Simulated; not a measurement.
```json
{"subject": "Simulated STM of Rh(110)-(2x1)-O added row", "lattice_ang": [[3.8, 0.0, 0.0], [0.0, 5.374, 0.0], [0.0, 0.0, 22.474]], "atoms": [["Rh", 0.0, 0.0, 0.3782], ["Rh", 0.0, 0.5, 0.3782], ["Rh", 0.5, 0.25, 0.438], ["Rh", 0.5, 0.75, 0.438], ["Rh", 0.0, 0.0, 0.4904], ["Rh", 0.0, 0.5, 0.4951], ["Rh", 0.5, 0.2535, 0.5524], ["Rh", 0.5, 0.7465, 0.5524], ["Rh", 0.0, 0.0, 0.6063], ["O", 0.5, 0.0, 0.6249]], "method": "plane-wave DFT, LDA, built-in PAW; Tersoff-Hamann images (and 1 further level or step)", "program": "unnamed code", "settings_of_one_run": "cutoff 420 eV, 16×12×1 k-mesh, Fermi-Dirac occupations, smearing width 0.05 eV, surface Rh(110)-(2x1)-O added row, biases (-0.3, -1, -2, 0.3, 1, 2) V, heights (3.5) Å", "cost": "4 runs, 1.7 min in all on 4 threads of AMD EPYC 9R45, shared host (the runs of this entry)", "notes": "This run has no spin polarisation although its electron count is odd. The program’s warnings: xc potential rough in thin density. The in-plane cell was held at the value typed in, not relaxed. Spin-orbit coupling is left out, which matters for the bands of elements this heavy.", "results": {"work_function": "5.27 eV", "filled_states_sample_bias_minus_0p3_v_setpoint_the_mean_density_at_3p5_a": "corrugation 0.71 Å, highest over O", "filled_states_sample_bias_minus_1_v_setpoint_the_mean_density_at_3p5_a": "corrugation 0.80 Å, highest over Rh", "filled_states_sample_bias_minus_2_v_setpoint_the_mean_density_at_3p5_a": "corrugation 0.70 Å, highest over Rh", "empty_states_sample_bias_plus_0p3_v_setpoint_the_mean_density_at_3p5_a": "corrugation 0.93 Å, highest over Rh", "empty_states_sample_bias_plus_1_v_setpoint_the_mean_density_at_3p5_a": "corrugation 1.1 Å, highest over Rh", "empty_states_sample_bias_plus_2_v_setpoint_the_mean_density_at_3p5_a": "corrugation 0.60 Å, highest over Rh"}}
```

[Logs are printed without paths, hosts, clocks, repeated set-up lines and the standing remarks that a program may print on its own settings, such as how far it seeks lower states.]

[Hosts, paths, dates, database ids (printed as entryN), source tags and the programs' standing remarks are cut or masked in the printed files.]
